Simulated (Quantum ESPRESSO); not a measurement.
**PtSe2 (Fm-3m): zone-centre phonons**

Aim: the zone-centre modes of PtSe2 (Fm-3m).

Method: DFT LDA, scalar-relativistic, plane waves, GBRV ultrasoft pseudopotentials, in Quantum ESPRESSO 7.5.

Most raw output is cut from this account.

The structure was built from a prototype and need not be the compound's stable phase.

### 1. The starting structure

Symmetry: Fm-3m, No. 225, cubic system. Conventional cell: a = 6.196 Å, b = 6.196 Å, c = 6.196 Å, α = 90.00°, β = 90.00°, γ = 90.00°. Nearest to Pt lie 8 Se at 2.68 Å. Nearest to Se lie 4 Pt at 2.68 Å. Farther neighbours and most contacts between anions are not listed.

### 2. A first look

Before anything dear is run, a loose run with smearing shows whether this is a metal and how far the cell is from rest.

Contents of probe.in:

```
 &control
    calculation='scf',
    prefix='x',
    outdir='./tmp',
    pseudo_dir='./pseudo',
    tprnfor=.true.,
    tstress=.true.,
    verbosity='high',
 /
 &system
    ibrav=0,
    nat=3,
    ntyp=2,
    ecutwfc=40.0,
    ecutrho=240.0,
    occupations='smearing',
    smearing='gaussian',
    degauss=0.01,
 /
 &electrons
    conv_thr=1.0d-07,
    mixing_beta=0.7,
    electron_maxstep=100,
 /
ATOMIC_SPECIES
 Pt    195.0840  Pt.upf
 Se     78.9710  Se.upf
CELL_PARAMETERS angstrom
    -3.098230000    0.000000000    3.098230000
     0.000000000    3.098230000    3.098230000
    -3.098230000    3.098230000    0.000000000
ATOMIC_POSITIONS crystal
 Pt     0.000000000   0.000000000   0.000000000
 Se     0.750000000   0.750000000   0.750000000
 Se     0.250000000   0.250000000   0.250000000
K_POINTS automatic
 6 6 6 0 0 0
```

Command:

```bash
> OMP_NUM_THREADS=1 mpirun -n 4 pw.x -nk 4 -in probe.in > probe.out
```

Wall time 3.6 s (4 MPI ranks of Arm Neoverse V2, shared host); 14 s of CPU time.

Read from the output:

* volume per atom: 19.83 Å³
* pressure: -2.665 GPa
* gap on the k-mesh: 0 eV

No gap opens on this mesh, so smearing is kept; the start stands at -2.7 GPa.

### 3. Relaxation

The harmonic expansion starts where the forces on the atoms vanish, and stress shifts the frequencies, so cell and atoms are relaxed with tight thresholds.

Contents of relax.in:

```
 &control
    calculation='vc-relax',
    prefix='x',
    outdir='./tmp',
    pseudo_dir='./pseudo',
    tprnfor=.true.,
    tstress=.true.,
    forc_conv_thr=2.0d-05,
    etot_conv_thr=1.0d-07,
    nstep=40,
 /
 &system
    ibrav=0,
    nat=3,
    ntyp=2,
    ecutwfc=40.0,
    ecutrho=240.0,
    occupations='smearing',
    smearing='mv',
    degauss=0.02,
 /
 &electrons
    conv_thr=1.0d-11,
    mixing_beta=0.7,
    electron_maxstep=100,
 /
 &ions
 /
 &cell
    press_conv_thr=0.2,
 /
ATOMIC_SPECIES
 Pt    195.0840  Pt.upf
 Se     78.9710  Se.upf
CELL_PARAMETERS angstrom
    -3.098230000    0.000000000    3.098230000
     0.000000000    3.098230000    3.098230000
    -3.098230000    3.098230000    0.000000000
ATOMIC_POSITIONS crystal
 Pt     0.000000000   0.000000000   0.000000000
 Se     0.750000000   0.750000000   0.750000000
 Se     0.250000000   0.250000000   0.250000000
K_POINTS automatic
 8 8 8 0 0 0
```

Command:

```bash
> OMP_NUM_THREADS=1 mpirun -n 4 pw.x -nk 4 -in relax.in > relax.out
```

Wall time 30 s (4 MPI ranks); 2 min of CPU time.

The steps of the relaxation:

| step | energy less that of the first step (eV) | largest force (eV/Å) | pressure (GPa) | volume (Å³) |
| --- | --- | --- | --- | --- |
| 1 | 0.0000 | 0.0000 | -2.71 | 59.48 |
| 2 | -0.0094 | 0.0000 | -0.98 | 58.66 |
| 3 | -0.0108 | 0.0000 | 0.04 | 58.20 |
| 4 | -0.0108 | 0.0000 | 0.00 | 58.22 |
| 5 | -0.0108 | 0.0000 | 0.00 | 58.22 |
| 6 | -0.0084 | 0.0000 | 0.00 | 58.22 |

```csv
"conventional cell, symmetrised",before,after,change
a (Å),6.196,6.153,-0.7 %
b (Å),6.196,6.153,-0.7 %
c (Å),6.196,6.153,-0.7 %
volume (Å³/atom),19.83,19.41,-2.1 %
```

The relaxed structure:

```
CELL_PARAMETERS angstrom
-3.07626 0.00000 3.07626
0.00000 3.07626 3.07626
-3.07626 3.07626 0.00000
ATOMIC_POSITIONS crystal
Pt 0.00000 0.00000 0.00000
Se 0.75000 0.75000 0.75000
Se 0.25000 0.25000 0.25000
```

The last row of the table of steps is pw.x's closing run on a basis chosen anew for the final cell, so its energy can jump.

Read from the output:

```
volume per atom : 19.41 Å³
pressure        : -0.003000 GPa
```

The volume changes by -2.1 % from the cell with which this run began.

### 4. Self-consistent run for the response

Perturbation theory inherits every error of the wavefunctions, so the threshold is set near the limit of the arithmetic. Smearing stays on, as the first look found no gap above 0.3 eV.

Contents of scf.in:

```
 &control
    calculation='scf',
    prefix='x',
    outdir='./tmp',
    pseudo_dir='./pseudo',
    tprnfor=.true.,
    tstress=.true.,
 /
 &system
    ibrav=0,
    nat=3,
    ntyp=2,
    ecutwfc=40.0,
    ecutrho=240.0,
    occupations='smearing',
    smearing='mv',
    degauss=0.02,
 /
 &electrons
    conv_thr=1.0d-12,
    mixing_beta=0.7,
    electron_maxstep=100,
 /
ATOMIC_SPECIES
 Pt    195.0840  Pt.upf
 Se     78.9710  Se.upf
CELL_PARAMETERS angstrom
    -3.076254972    0.000000000    3.076254972
     0.000000000    3.076254972    3.076254972
    -3.076254972    3.076254972    0.000000000
ATOMIC_POSITIONS crystal
 Pt     0.000000000   0.000000000   0.000000000
 Se     0.750000000   0.750000000   0.750000000
 Se     0.250000000   0.250000000   0.250000000
K_POINTS automatic
 8 8 8 0 0 0
```

Command:

```bash
> OMP_NUM_THREADS=1 mpirun -n 4 pw.x -nk 4 -in scf.in > scf.out
```

Wall time 7.8 s (4 MPI ranks); 31 s of CPU time.

The cell stands at -0.0030 GPa, close enough for phonons.

### 5. Zone-centre response

At q = 0 one unit cell holds all displacements; symmetry groups them into irreducible representations that are solved one by one. With smeared occupations no response to a homogeneous field can be asked.

Contents of ph.in:

```
phonons
 &inputph
    prefix='x',
    outdir='./tmp',
    fildyn='g.dyn',
    tr2_ph=1.0d-18,
    alpha_mix(1)=0.4,
    nmix_ph=8,
 /
0.000000000000 0.000000000000 0.000000000000
```

Command:

```bash
> OMP_NUM_THREADS=1 mpirun -n 4 ph.x -nk 4 -in ph.in > ph.out
```

Run time: 3.1 min. Hardware: 4 MPI ranks.

This step gave:

```yaml
largest_acoustic_frequency_at_the_zone_centre_before_the_sum_rule: -5.87 cm⁻¹
highest_optical_zone_centre_mode_no_lo_to_term: 82.38 cm⁻¹
lowest_optical_zone_centre_mode: -48.27 cm⁻¹
```

The acoustic modes at Γ come out as far as 5.9 cm⁻¹ from zero, where they should vanish, a small numerical error. The lowest optical mode is imaginary, 48i cm⁻¹, an instability at this level and on this k mesh.

### 6. Zone-centre analysis

A rigid shift of the crystal must cost nothing, but grids and finite bases break this; the acoustic sum rule is imposed before the matrix is diagonalised again.

Contents of dynmat.in:

```
 &input
    fildyn='g.dyn',
    asr='simple',
    fileig='dynmat.eig',
 /
```

Command:

```bash
> dynmat.x -in dynmat.in > dynmat.out
```

It took 0.47 s on 1 thread.

This step gave:

* highest optical zone-centre mode (no LO-TO term): 82.6 cm⁻¹
* lowest optical zone-centre mode: -47.91 cm⁻¹

Unit eigenvectors of the mass-weighted matrix after the sum rule; no LO-TO term. Modes at Γ, with each element's share of the kinetic energy (negative means imaginary):

```csv
mode,frequency (cm⁻¹),Pt %,Se %
1,-47.9,45,55
2,-47.9,45,55
3,-47.9,45,55
4,0.0,55,45
5,0.0,55,45
6,0.0,55,45
7,82.6,0,100
8,82.6,0,100
9,82.6,0,100
```

Displacements in mode 2 (-47.9 cm⁻¹), the largest set to 1:
```
Pt1  0.63  0.81 -0.01
Se2 -0.77 -1.00  0.02
Se3 -0.77 -1.00  0.02
```

Displacements in mode 8 (82.6 cm⁻¹), the largest set to 1:
```
Pt1  0.00  0.00  0.00
Se2  0.00  0.00  1.00
Se3  0.00  0.00 -1.00
```

The rule also moves an optical mode by 0.4 cm⁻¹.

### 7. Sum rules set otherwise (asr crystal)

The rule can be imposed in more than one way; the choices should agree where the raw error is small.

Contents of dynmat.in:

```
 &input
    fildyn='g.dyn',
    asr='crystal',
    fileig='dynmat.eig',
 /
```

Command:

```bash
> dynmat.x -in dynmat.in > dynmat.out
```

Elapsed: 0.47 s, on 1 thread.

Numbers from this step:

* highest optical zone-centre mode (no LO-TO term): 82.38 cm⁻¹
* lowest optical zone-centre mode: -48.32 cm⁻¹

Zone-centre frequencies as printed; negative means imaginary. Modes:

```
mode  frequency (cm⁻¹)
   1            -48.32
   2            -48.32
   3            -48.32
   4                 0
   5                 0
   6                 0
   7             82.38
   8             82.38
   9             82.38
```

Against the first rule no mode moves by more than 0.5 cm⁻¹.

### 8. Sum rules set otherwise: a sum rule for molecules or wires on a crystal

This rule also removes rotations, which suits molecules and not a crystal; it is tried to see the harm.

Contents of dynmat.in:

```
 &input
    fildyn='g.dyn',
    asr='zero-dim',
    fileig='dynmat.eig',
 /
```

Command:

```bash
> dynmat.x -in dynmat.in > dynmat.out
```

Wall time 0.47 s (1 thread).

The program raised no error, yet the settings are not those of a careful run.

The fault: a sum rule for molecules or wires on a crystal; 2 optical modes are projected out to zero frequency, as if they were rotations.

For a crystal the rule has to be 'simple' or 'crystal'.

Zone-centre frequencies as printed; negative means imaginary. Modes:

```
mode  frequency (cm⁻¹)
   1            -48.32
   2                 0
   3                 0
   4                 0
   5                 0
   6                 0
   7             42.92
   8             42.92
   9             82.38
```

### 9. Outcome

```
space group after relaxation                                           : Fm-3m
volume per atom                                                        : 19.4 Å³
highest optical zone-centre mode (no LO-TO term)                       : 82.6 cm⁻¹
lowest optical zone-centre mode                                        : -47.9 cm⁻¹
imaginary optical modes at the zone centre (no q mesh in this session) : yes
```

In words: At the LDA level the optical modes of PtSe2 (Fm-3m) at the zone centre run from 48i to 83 cm⁻¹, so the structure is a saddle point, with 3 modes beyond 10i cm⁻¹ there. Of the 6 optical modes, 3 are infrared active alone and 3 are Raman active alone; inversion symmetry keeps the two sets apart. These are harmonic frequencies at zero temperature: anharmonic shifts and linewidths and thermal expansion are left out. Spin-orbit coupling is left out, which can matter for the heavy elements here. In a metal the frequencies hang on the k mesh and the smearing, most of all near Kohn anomalies. The structure is a hypothetical one, built on a prototype.

[Host names and launcher messages were left out of these logs when they were recorded.]

[Logs are printed without paths, hosts, clocks, repeated set-up lines and the standing remarks that a program may print on its own settings, such as how far it seeks lower states.]

[Hosts, paths, dates, database ids (printed as entryN), source tags and the programs' standing remarks are cut or masked in the printed files.]
